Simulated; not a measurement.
**Doped leads and a thin layer: AgCl/CaS**

How does the resistance of AgCl/CaS depend on the carrier density? The lead is AgCl rock salt(001) and the layer set into it CaS rock salt(001), on a common net of side 3.967 Å (+0.0 % and -1.8 % against typed lattice constants near PBE's). Layer spacings come from each crystal relaxed along the normal on that net, and the joins take the mean spacing. The first steps treat the bulk crystals alone.

Program: an electronic-structure code. Level of theory: PBE DFT, plane waves, PAW files, in the first sound run; inputs show where later runs differ. Results are calculated unless marked as measured.

### Step 1. The structure

Symmetry: I4/mmm, No. 139, tetragonal system. The conventional cell has a = 3.967 Å, b = 3.967 Å, c = 5.780 Å, α = 90.00°, β = 90.00°, γ = 90.00°. S has 6 Ca at 2.81 to 2.89 Å nearest. Nearest to Ca lie 6 S at 2.81 to 2.89 Å. Farther neighbours and most contacts between anions are not listed.

### Step 2. Relaxing along the normal, strain -0.0175, crystal CaS rock salt(001)

The crystal is held to the common net and relaxed along the normal.

input.yaml reads:

```yaml
crystal:
  lattice:
    - [3.967, 0.0, 0.0]
    - [0.0, 3.967, 0.0]
    - [0.0, 0.0, 5.7798703586]
  atoms:
    - { symbol: S, position: [0.0, 0.0, 0.0] }
    - { symbol: Ca, position: [0.5, 0.5, 0.0] }
    - { symbol: S, position: [0.5, 0.5, 0.5] }
    - { symbol: Ca, position: [0.0, 0.0, 0.5] }
kpoints:
  mp_grid: { grid: [6, 6, 4] }
scf:
  occupations: { method: fixed }
  max_iter: 120
hamiltonian:
  xc: pbe
output: {}
relax:
  f_tol: 0.01
  max_steps: 40
  cell: { fix: [a, b, angles] }
```

Command:

```bash
$ dft run input.yaml --threads 4 --pin off --max-ram 16384MiB --backend cpu --events-out ev --progress --plain --runs-dir out
```

Numbers of over 12 decimals in the logs are rounded to 6 here.

The program printed:

```text
Engine: dft, aarch64-unknown-linux-gnu
Pseudopotentials: kind: paw
Pseudopotential: S, paw, valence charge 6, recommended cutoff 420 eV (normal), S.paw
Pseudopotential: Ca, paw, valence charge 10, recommended cutoff 420 eV (normal), Ca.paw
Functional definition: PBE
  parameter kappa = 0.804
  parameter beta = 0.066725
  exchange = pbe_x(kappa = kappa, mu = beta*pi^2/3)
  correlation = pbe_c(beta = beta)
Crystal: 4 atoms, lattice volume = 90.958 Å³
Basis set: ecut = 420 eV, 1803 PW (Γ), exchange–correlation on 54×54×80 points (8 copies of the dense FFT grid, shifted against one another)
Bands: 20, of which v1, the nominal top of the filled ones, is band 16 counted from 1 (15 counted from 0)
Symmetry: 32 space group operations
Space group: I4/mmm (ITA 139), of the structure as read, at distance tolerance 4.5e-5 Å
k-points: 30 of 144
Non-local potential: S, projectors of the file, l = 0: 2, l = 1: 2, l = 2: 2
Non-local potential: Ca, projectors of the file, l = 0: 3, l = 1: 2, l = 2: 2
PAW form: soft (Blöchl's): semilocal exchange-correlation on the pseudo side does not see the compensation charge
PAW one-centre angular grid: S, 110 points (default); XC on 64 Gauss nodes
PAW one-centre angular grid: Ca, 110 points (default); XC on 64 Gauss nodes
Initial density: superposition of atomic densities (neutral atoms: chi_scale 0, normalization atom), corrected by the library's trained network
Initial wavefunctions: pseudopotential atomic-orbital guess
Functional: x = pbe(κ = 0.804, μ = 0.219515), c = pbe(β = 0.066725)
SCF iter   1: F=—  HF=-5446.495125 eV  |F-HF|=—  |Δ(HF+E_count)|=         —  Δρ=3.40e-4  dr2=4.81e-5  ethr=1.77e-3  ⟨swp⟩=4.5  Hψ=2628  notcnv=0  defer=42
preconditioner: auto → Resta (q_TF=auto, 2.292 Å⁻¹)  ε∞=2.7  [insulator: Δε(μ)=2.310 eV  Ē_g=15.631 eV  n_scr=20 (ndim 8)  ℏωp=20.6 eV  f_vac=0.000  ε∞_Penn≈2.7]
SCF iter   2: F=—  HF=-5446.495546 eV  |F-HF|=—  |Δ(HF+E_count)|=   4.21e-4  Δρ=2.80e-4  dr2=1.10e-4  ethr=1.50e-7  ⟨swp⟩=3.0  Hψ=1609  notcnv=0  defer=58
SCF iter   3: F=—  HF=-5446.495564 eV  |F-HF|=—  |Δ(HF+E_count)|=   1.80e-5  Δρ=1.24e-4  dr2=1.50e-5  ethr=1.50e-7  ⟨swp⟩=2.0  Hψ=838  notcnv=0  defer=60
SCF iter   4: F=—  HF=-5446.495593 eV  |F-HF|=—  |Δ(HF+E_count)|=   2.89e-5  Δρ=5.53e-5  dr2=3.38e-6  ethr=4.68e-8  ⟨swp⟩=2.9  Hψ=1134  notcnv=0  defer=60
SCF iter   5: F=—  HF=-5446.495593 eV  |F-HF|=—  |Δ(HF+E_count)|=   4.58e-7  Δρ=1.56e-5  dr2=3.10e-7  ethr=1.06e-8  ⟨swp⟩=2.0  Hψ=774  notcnv=0  defer=60
SCF iter   6: F=-5446.495593 eV  HF=-5446.495593 eV  |F-HF|=4.31e-8  |Δ(HF+E_count)|=   4.75e-8  Δρ=5.47e-6  dr2=5.03e-8  ethr=3.13e-10  ⟨swp⟩=4.1  Hψ=1923  notcnv=0
SCF 1 converged in 6 iterations: F = -5446.495593 eV  dr2 = 5.03e-8
  greatest PAW one-centre occupation: 0.995 electrons in one spin orbital (limit 2), on the Ca atom at site 3 (counted from 0), in its partial waves of l = 0
relax step   1: F+E_penalty+E_count = -5446.49559265 eV  Δ(F+E_penalty+E_count) = +0.000e0 eV  max|allowed force component| = 1.610e-29 eV/Å  Δτ_max = 0.0000 Å  P = +1.573 GPa  Ω = 90.958 Å³  fix = [a, b, alpha, beta, gamma]  reactions: a +2.636, b +2.636 GPa  (6 SCF iters, dr2 threshold 1.00e-7 eV, accepted)
Crystal: 4 atoms, lattice volume = 90.391 Å³
Initial density: handed on by an earlier stage of this run
Initial wavefunctions: those handed on with the density
iter 1 solved again at ethr=4.91e-7 eV; its pass at ethr=3.10e-3 eV (dr2=1.57e-4 eV) is discarded
SCF iter   1: F=—  HF=-5446.496274 eV  |F-HF|=—  |Δ(HF+E_count)|=         —  Δρ=4.48e-4  dr2=2.70e-4  ethr=4.91e-7  ⟨swp⟩=3.2  Hψ=3256  notcnv=0  defer=53
eigensolver tolerance schedule calibrated: the retry pair's looser diagonalisation under-reported the residual by θ = 0.42 (0.11/decade); ethr = c·dr2/N_el runs at the constant in force after the calibration composes with the one it found (an armed cap, an earlier calibration), c = 8.3e-2
preconditioner: auto → Resta (q_TF=auto, 2.295 Å⁻¹)  ε∞=2.7  [insulator: Δε(μ)=2.292 eV  Ē_g=15.637 eV  n_scr=20 (ndim 8)  ℏωp=20.7 eV  f_vac=0.000  ε∞_Penn≈2.7]
SCF iter   2: F=—  HF=-5446.496323 eV  |F-HF|=—  |Δ(HF+E_count)|=   4.87e-5  Δρ=2.40e-4  dr2=7.78e-5  ethr=4.91e-7  ⟨swp⟩=2.7  Hψ=945  notcnv=0  defer=51
SCF iter   3: F=—  HF=-5446.496301 eV  |F-HF|=—  |Δ(HF+E_count)|=   2.18e-5  Δρ=4.55e-5  dr2=2.50e-6  ethr=2.01e-7  ⟨swp⟩=2.1  Hψ=874  notcnv=0  defer=57
SCF iter   4: F=-5446.496301 eV  HF=-5446.496301 eV  |F-HF|=1.07e-7  |Δ(HF+E_count)|=   4.00e-7  Δρ=1.59e-5  dr2=1.82e-7  ethr=1.04e-9  ⟨swp⟩=4.9  Hψ=2232  notcnv=0
SCF 2 converged in 4 iterations: F = -5446.496301 eV  dr2 = 1.82e-7
relax step   2: F+E_penalty+E_count = -5446.49630138 eV  Δ(F+E_penalty+E_count) = -7.087e-4 eV  max|allowed force component| = 3.081e-30 eV/Å  Δτ_max = 0.0000 Å  P = +1.924 GPa  Ω = 90.391 Å³  energy of the carried Pulay correction = +1.947e-5 eV  fix = [a, b, alpha, beta, gamma]  reactions: a +2.799, b +2.799 GPa  (4 SCF iters, dr2 threshold 4.00e-7 eV, accepted)
Crystal: 4 atoms, lattice volume = 90.527 Å³
iter 1 solved again at ethr=2.97e-8 eV; its pass at ethr=3.10e-3 eV (dr2=9.50e-6 eV) is discarded
SCF iter   1: F=—  HF=-5446.496251 eV  |F-HF|=—  |Δ(HF+E_count)|=         —  Δρ=1.13e-4  dr2=1.61e-5  ethr=2.97e-8  ⟨swp⟩=3.2  Hψ=3204  notcnv=0  defer=49
preconditioner: auto → Resta (q_TF=auto, 2.294 Å⁻¹)  ε∞=2.7  [insulator: Δε(μ)=2.308 eV  Ē_g=15.635 eV  n_scr=20 (ndim 8)  ℏωp=20.7 eV  f_vac=0.000  ε∞_Penn≈2.7]
SCF iter   2: F=—  HF=-5446.496369 eV  |F-HF|=—  |Δ(HF+E_count)|=   1.18e-4  Δρ=5.86e-5  dr2=4.25e-6  ethr=2.97e-8  ⟨swp⟩=2.2  Hψ=977  notcnv=0  defer=50
SCF iter   3: F=—  HF=-5446.496367 eV  |F-HF|=—  |Δ(HF+E_count)|=   1.48e-6  Δρ=1.05e-5  dr2=1.43e-7  ethr=1.33e-8  ⟨swp⟩=2.5  Hψ=969  notcnv=0  defer=50
SCF iter   4: F=-5446.496367 eV  HF=-5446.496367 eV  |F-HF|=5.26e-9  |Δ(HF+E_count)|=  4.47e-10  Δρ=3.74e-6  dr2=9.47e-9  ethr=2.37e-10  ⟨swp⟩=4.1  Hψ=2106  notcnv=0
SCF 3 converged in 4 iterations: F = -5446.496367 eV  dr2 = 9.47e-9
relax step   3: F+E_penalty+E_count = -5446.49636741 eV  Δ(F+E_penalty+E_count) = -6.603e-5 eV  max|allowed force component| = 6.336e-30 eV/Å  Δτ_max = 0.0000 Å  P = +1.838 GPa  Ω = 90.527 Å³  energy of the carried Pulay correction = +1.480e-5 eV  fix = [a, b, alpha, beta, gamma]  reactions: a +2.760, b +2.760 GPa  (4 SCF iters, dr2 threshold 7.57e-8 eV, accepted)
Initial wavefunctions: pseudopotential atomic-orbital guess (no wavefunctions were taken with the density)
iter 1 solved again at ethr=2.85e-7 eV; its pass at ethr=3.10e-3 eV (dr2=9.13e-5 eV) is discarded
SCF iter   1: F=—  HF=-5446.496230 eV  |F-HF|=—  |Δ(HF+E_count)|=         —  Δρ=6.90e-6  dr2=1.67e-8  ethr=2.85e-7  ⟨swp⟩=3.1  Hψ=4204  notcnv=0  defer=56
eigensolver tolerance schedule: the retry pair's looser diagonalisation over-reported the residual by 5474.08 of it (diagonalisation noise at 1.02 of the residual, at the tolerance the schedule requests for it); recorded, not acted on — ethr = c·dr2/N_el stays at c = 1.0e-1
preconditioner: auto → Resta (q_TF=auto, 2.294 Å⁻¹)  ε∞=2.7  [insulator: Δε(μ)=2.306 eV  Ē_g=15.636 eV  n_scr=20 (ndim 8)  ℏωp=20.7 eV  f_vac=0.000  ε∞_Penn≈2.7]
SCF iter   2: F=—  HF=-5446.496352 eV  |F-HF|=—  |Δ(HF+E_count)|=   1.22e-4  Δρ=3.36e-6  dr2=3.93e-9  ethr=5.21e-11  ⟨swp⟩=3.2  Hψ=1282  notcnv=0  defer=47
SCF iter   3: F=—  HF=-5446.496352 eV  |F-HF|=—  |Δ(HF+E_count)|=   4.40e-9  Δρ=1.06e-6  dr2=7.15e-10  ethr=1.23e-11  ⟨swp⟩=2.7  Hψ=1080  notcnv=0  defer=47
SCF iter   4: F=—  HF=-5446.496352 eV  |F-HF|=—  |Δ(HF+E_count)|=  5.80e-10  Δρ=3.60e-7  dr2=4.74e-11  ethr=2.24e-12  ⟨swp⟩=2.5  Hψ=1036  notcnv=0  defer=47
SCF iter   5: F=-5446.496352 eV  HF=-5446.496352 eV  |F-HF|=2.00e-11  |Δ(HF+E_count)|=  1.09e-10  Δρ=1.42e-7  dr2=6.48e-12  ethr=1.00e-12  ⟨swp⟩=4.0  Hψ=1978  notcnv=0
SCF 4 converged in 5 iterations: F = -5446.496352 eV  dr2 = 6.48e-12
relax step   4: F+E_penalty+E_count = -5446.49635205 eV  Δ(F+E_penalty+E_count) = +1.536e-5 eV  max|allowed force component| = 1.088e-29 eV/Å  Δτ_max = 0.0000 Å  P = +1.838 GPa  Ω = 90.527 Å³  fix = [a, b, alpha, beta, gamma]  reactions: a +2.760, b +2.760 GPa  stress off target by 6.09e-3 GPa on what of the cell is left free  SCF on the basis re-selected at this cell (its energy is not comparable with the rows above)  (5 SCF iters)
basis re-selected at this cell: Δ(F+E_penalty+E_count) = +1.536e-5 eV, ΔP = -0.000 GPa vs the last step (what re-selecting the basis moved, of the pressure what is left beyond the Pulay correction that the steps carried, after the strain that the cell walked since its last selection, with what the two solves' SCF thresholds leave and, on support functions, any second-order correction that the steps lacked; it is no m [...]
SCF converged after 5 iterations
Free energy (F): -5446.496352 eV
Harris-Foulkes:  -5446.496352 eV  (|F-HF|=2.00e-11)
Internal energy: -5446.496352 eV  (E = F + TS)
E sigma→0 (E₀):  -5446.496352 eV
Fermi energy:    6.185268 eV
--- Per-component energies (eV) ---
  E_band       = -262.127756
  E_kinetic    = 774.436071
  E_local      = -1630.938690  (includes V_loc(G=0)·N_el)
  E_nonlocal   = 183.494834
  E_hartree    = 536.106009
  E_xc         = -472.564050
  E_vxc        = -522.346180  (∫ρ·V_xc dr)
  E_paw        = -2917.412873  (= ΣΔE_a)
  E_vpaw       = -138.985827  (= ΣTr[D̂ρ^β])
  E_aug_tail   = -0.000009  (compensation charges beyond the density's cutoff)
  E_ewald      = -1919.617645
  E_smearing   = -0.000000  (= −TS)
  E_closure    = 0.000000  (closes the sum)
  Σ components = -5446.496352   (vs F -5446.496352, Δ=0.00e0)
--- Forces (eV/Å), atoms counted from 1 ---
  atom   1  S     -0.00000000     0.00000000     0.00000000
  atom   2  Ca     0.00000000     0.00000000     0.00000000
  atom   3  S     -0.00000000     0.00000000     0.00000000
  atom   4  Ca     0.00000000     0.00000000    -0.00000000
  max |Σ_I F_I| component: 2.27e-29 eV/Å
--- Stress (GPa, compression-positive) ---
        2.760004      -0.000000       0.000000
       -0.000000       2.760004       0.000000
        0.000000       0.000000      -0.006092
  P = ⅓ Tr σ = 1.8380 GPa (18.380 kbar)
--- Relaxed structure (3 steps of the walk, 3 accepted, 1 SCFs on fresh bases) ---
  F+E_penalty+E_count = -5446.49635205 eV   max|allowed force component| = 1.088e-29 eV/Å   (the final SCF, on the basis selected at the relaxed cell)
  cell:  # Å, volume = 90.5269 Å³
    - [3.967, 0, 0.0]
    - [0, 3.967, 0.0]
    - [0.0, 0.0, 5.752458]
  atoms:
    - { symbol: S, position: [0, 0, 0] }
    - { symbol: Ca, position: [0.5, 0.5, 0] }
    - { symbol: S, position: [0.5, 0.5, 0.5] }
    - { symbol: Ca, position: [0, 0, 0.5] }
```

It took 2.6 s on 4 threads of Arm Neoverse V2, shared host; peak memory 0.37 GiB.

The steps of the relaxation:

```
step  energy less that of the first step (eV)  largest force component (eV/Å)  pressure (GPa)  volume (Å³)
   1                                   0.0000                          0.0000            1.57        90.96
   2                                  -0.0007                          0.0000            1.92        90.39
   3                                  -0.0008                          0.0000            1.84        90.53
  4*                                  -0.0008                          0.0000            1.84        90.53
```

Relaxation steps marked * repeat the geometry before them on a plane-wave basis chosen anew for their cell, so energy and pressure can jump there.

The run keeps the 32 symmetry operations that it works with, so distortions that break them were not tested.

```
conventional cell, symmetrised  before  after  change
                         a (Å)   3.967  3.967  +0.0 %
                         b (Å)   3.967  3.967  +0.0 %
                         c (Å)   5.780  5.752  -0.5 %
              volume (Å³/atom)   22.74  22.63  -0.5 %
```

The relaxed structure:

```xyz
4
Lattice="3.9670 0.0000 0.0000 0.0000 3.9670 0.0000 0.0000 0.0000 5.7525" Properties=species:S:1:pos:R:3 pbc="T T T"
S     0.0000    0.0000    0.0000
Ca    1.9835    1.9835    0.0000
S     1.9835    1.9835    2.8762
Ca    0.0000    0.0000    2.8762
```

This step gave:

* free energy: -5446.4964 eV
* Fermi energy: 6.185 eV
* pressure: 1.838 GPa

The cell shrank by 0.5 % in volume.

### Step 3. Band edges, strain -0.0175, crystal CaS rock salt(001)

The band edges of this cell are searched, off the mesh as well.

Edit input.yaml of step 2 so:

```diff
@@ -4,3 +4,3 @@
     - [0.0, 3.967, 0.0]
-    - [0.0, 0.0, 5.7798703586]
+    - [0.0, 0.0, 5.7524578086]
   atoms:
@@ -12,2 +12,3 @@
   mp_grid: { grid: [6, 6, 4] }
+  band_path: { path: [VBM, CBM], npoints: 24 }
 scf:
@@ -17,6 +18,7 @@
   xc: pbe
-output: {}
-relax:
-  f_tol: 0.01
-  max_steps: 40
-  cell: { fix: [a, b, angles] }
+output:
+  eigenvalues: true
+checkpoint:
+  write: CaS.run
+  compress: false
+  write_wavefunctions: false
```

The program printed:

```text
[...]
Crystal: 4 atoms, lattice volume = 90.527 Å³
Basis set: ecut = 420 eV, 1803 PW (Γ)
Bands: 20, of which v1, the nominal top of the filled ones, is band 16 counted from 1 (15 counted from 0)
Symmetry: 32 space group operations
[...]
k-points: 30 of 144
[...]
SCF iter   1: F=—  HF=-5446.495952 eV  |F-HF|=—  |Δ(HF+E_count)|=         —  Δρ=3.37e-4  dr2=4.43e-5  ethr=1.77e-3  ⟨swp⟩=4.5  Hψ=2620  notcnv=0  defer=42
[...]
SCF iter   6: F=-5446.496330 eV  HF=-5446.496330 eV  |F-HF|=5.54e-8  |Δ(HF+E_count)|=   5.89e-8  Δρ=6.13e-6  dr2=6.41e-8  ethr=3.13e-10  ⟨swp⟩=9.0  Hψ=2981  notcnv=0
SCF 1 converged in 6 iterations: F = -5446.496330 eV  dr2 = 6.41e-8
[...]
NSCF: frozen V_eff on 40 k-points
[...]
SCF converged after 6 iterations
Free energy (F): -5446.496330 eV
[...]
Internal energy: -5446.496330 eV  (E = F + TS)
E sigma→0 (E₀):  -5446.496330 eV
Fermi energy:    6.185145 eV
[...]
--- Band table (eV; the first three rows and the last of 30) ---
  k-point 0: bands = [... 12 lower, 5.4154, 6.1632, 6.1851, 6.1851, 8.5024, 10.2171, 10.3826, 10.4011]
  k-point 1: bands = [... 12 lower, 5.4788, 5.4788, 5.9994, 5.9994, 8.6942, 9.8791, 10.9362, 10.9362]
  k-point 2: bands = [... 12 lower, 5.6840, 5.6840, 5.6840, 5.6840, 9.2198, 9.2198, 11.3531, 11.3531]
  k-point 29: bands = [... 12 lower, 4.3771, 4.3771, 4.6612, 4.6612, 10.9006, 10.9006, 10.9006, 10.9006]
```

Run time: 2.9 s. Hardware: 4 threads; peak memory 0.34 GiB.

The column dr2 measures how far the density is from self-consistency, as an energy; F and HF (Harris–Foulkes) agree once it is small.

This step gave:

```yaml
free_energy: -5446.4963 eV
gap_on_the_k_mesh: 2.306 eV
gap_on_path: 2.306 eV, by band count; negative where bands overlap
edge_places_on_path: 0, 1.120 1/A along the path
```

The electronic bands at the labelled points (eV, zero at the Fermi level (highest filled level under fixed occupations); v1 is the highest filled band, c1 the lowest empty one):

```
  point     v4     v3     v2     v1    c1    c2    c3    c4
    VBM  -0.77  -0.02   0.00   0.00  2.32  4.03  4.20  4.22
halfway  -1.79  -1.63  -0.59  -0.57  3.09  4.90  4.90  5.05
    CBM  -0.87  -0.87  -0.84  -0.84  2.31  2.31  5.63  5.63
```

The electronic bands as a text plot (rows in eV, shown from -2.4 to 4.2 only; labels by their first letter):

```
    4.1 |++++++++++          ++            ++
    3.8 |          ++++++++++                ++
    3.5 |               +++++++                +++
    3.3 |             ++       +++++              ++
    3.0 |          +++              +++++++         ++
    2.7 |        ++                        +++++++    +++
    2.4 |++++++++                                 +++++++++++++++
    2.2 |
    1.9 |
    1.6 |
    1.3 |
    1.1 |
    0.8 |
    0.5 |
    0.2 |
    0.0 |*************
   -0.3 |      **     *********
   -0.6 |        *****         ****************
   -0.9 |**********   **                     ********************
   -1.1 |          *******                        *******
   -1.4 |               *******            *********
   -1.7 |                    ****************
   -2.0 |                    ******************
   -2.2 |********************         ***************************
         V                                                      C
```

The searched edges give 2.31 eV, as on the mesh.

(Part 1 of 3 ends here.)

[Logs are printed without paths, hosts, clocks, repeated set-up lines and the standing remarks that a program may print on its own settings, such as how far it seeks lower states.]

[Hosts, paths, dates, database ids (printed as entryN), source tags and the programs' standing remarks are cut or masked in the printed files.]
